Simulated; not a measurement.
## 1T-CaCl2 bilayer, AA: dipole of the cell against applied field, fitted and tested on a withheld row

System: 1T-CaCl2 bilayer, AA, 4 Cl and 2 Ca in the cell. Cell as run: a = 4.073, b = 4.073, c = 26.601 Å, angles 90.0, 90.0, 120.0°, 6 atoms. From the study “1T-CaCl2 bilayer (AA) in a perpendicular field”.

Method: plane-wave DFT, PBE-D3(BJ), built-in PAW; response to a field along the normal, atoms held. The program's warnings: xc potential rough in thin density. Semilocal functionals give gaps that are too small, and excitons are not included.

Results; the value marked ? is withheld:

```
applied field (V/Å)  dipole of the cell (e·Å)
               -0.1                   -0.0568
                  0                    0.0000
                0.1                    0.0568
                0.2                         ?
                0.3                    0.1703
```

Choose a law, fit it, and give the withheld dipole of the cell (applied field = 0.2 V/Å).

**Law.** In a weak field the induced dipole is proportional to the field, so the points should lie on a straight line whose intercept is the permanent dipole. In symbols, p = c0 + c1 F, with dipole of the cell in e·Å.

**Fit.** Least squares on 4 rows: the means are 0.075 for F and 0.042575 for the value; the sums about the means are Sxx = 0.0875 and Sxy = 0.0496775. So c1 = Sxy/Sxx = 0.567743 and c0 = 0.042575 − c1 × 0.075 = -5.7143e-6.

| applied field (V/Å) | computed | fit | computed − fit |
| --- | --- | --- | --- |
| -0.1 | -0.0568 | -0.05678 | -0.00002 |
| 0 | 0.0000 | -0.00001 | 0.00001 |
| 0.1 | 0.0568 | 0.05677 | 0.00003 |
| 0.3 | 0.1703 | 0.17032 | -0.00002 |

The slope, 0.568 e Å²/V, is the response of the cell; times 14.40 eV Å it is a polarisability volume α of 8.18 Å³. Over the cell's area of 14.37 Å², 4πα/A = 7.15 Å, which in a slab model is d (1 − 1/ε).

**Prediction.** At applied field = 0.2 V/Å the law predicts 0.11354 e·Å. The computed value is 0.1135 e·Å, within one unit of its last digit of the prediction. The row lies between fitted rows, so this is an interpolation. The miss is of the size of the rounding of the printed values.

Measured cost of this study's runs, whether or not they are used above (PBE-D3(BJ), CaCl2, 6 atoms, k-mesh 12×12×1, cutoff 420 eV), all on 2 threads of Intel Xeon at 2.50GHz (Skylake/Cascade Lake), shared host:

| run | runs | wall time |
| --- | --- | --- |
| SCF, bands and DOS | 1 | 46 s |
| SCF and bands | 4 | 46 to 53 s each |

[Logs are printed without paths, hosts, clocks, repeated set-up lines and the standing remarks that a program may print on its own settings, such as how far it seeks lower states.]

[Hosts, paths, dates, database ids (printed as entryN), source tags and the programs' standing remarks are cut or masked in the printed files.]

[Maps of the electrostatic potential energy from the program leave out the sawtooth potential of an applied field or a dipole correction, so their vacuum need not be flat; planar profiles and work functions include it.]
